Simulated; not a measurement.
# Calculated records

**How Pt(111) screens a field**

The cell holds 9 atoms: 9 Pt. Its edges and angles: a = 2.772 Å, b = 2.772 Å, c = 36.106 Å, α = 90.0°, β = 90.0°, γ = 60.0°. Vacuum lies along c.

```
Pt
1.0
     2.77186    0.00000    0.00000
     1.38593    2.40050    0.00000
     0.00000    0.00000   36.10570
Pt
9
Direct
  0.33333 0.33333 0.24927
  0.66667 0.66667 0.31195
  0.00000 0.00000 0.37463
  0.33333 0.33333 0.43732
  0.66667 0.66667 0.50000
  0.00000 0.00000 0.56268
  0.33333 0.33333 0.62537
  0.66667 0.66667 0.68805
  0.00000 0.00000 0.75073
```

- method: plane-wave DFT, r2SCAN, built-in PAW (and 2 further levels or steps)
- program: unnamed code
- settings of one run: cutoff 500 eV, 24×24×1 k-mesh, Fermi-Dirac occupations, smearing width 0.1 eV, metal Pt, face 111, 9 layers
- cost: 10 runs, 40 min in all on 4 threads of Arm Neoverse V2, shared host (the runs of this entry)
- notes: The program’s warnings: xc potential rough in thin density. The atoms are held at bulk positions with the tabulated experimental lattice constant.
- work function: 5.73 eV
- image plane, upper face: 1.55 Å
- induced electrons on the upper face over ε₀E: -1.000
- equivalent conductor thickness p/(ε₀AE): 21.2 Å
- inner field over outer field: -6.1e-5

The induced charge has its centre 1.55 Å outside the outermost atoms; this is the plane from which a capacitor's gap or an image potential counts. The equivalent conductor thickness exceeds the distance between the outer atoms by 3.10 Å, about the sum of the two image-plane distances.

[Logs are printed without paths, hosts, clocks, repeated set-up lines and the standing remarks that a program may print on its own settings, such as how far it seeks lower states.]

[Hosts, paths, dates, database ids (printed as entryN), source tags and the programs' standing remarks are cut or masked in the printed files.]

[Maps of the electrostatic potential energy from the program leave out the sawtooth potential of an applied field or a dipole correction, so their vacuum need not be flat; planar profiles and work functions include it.]
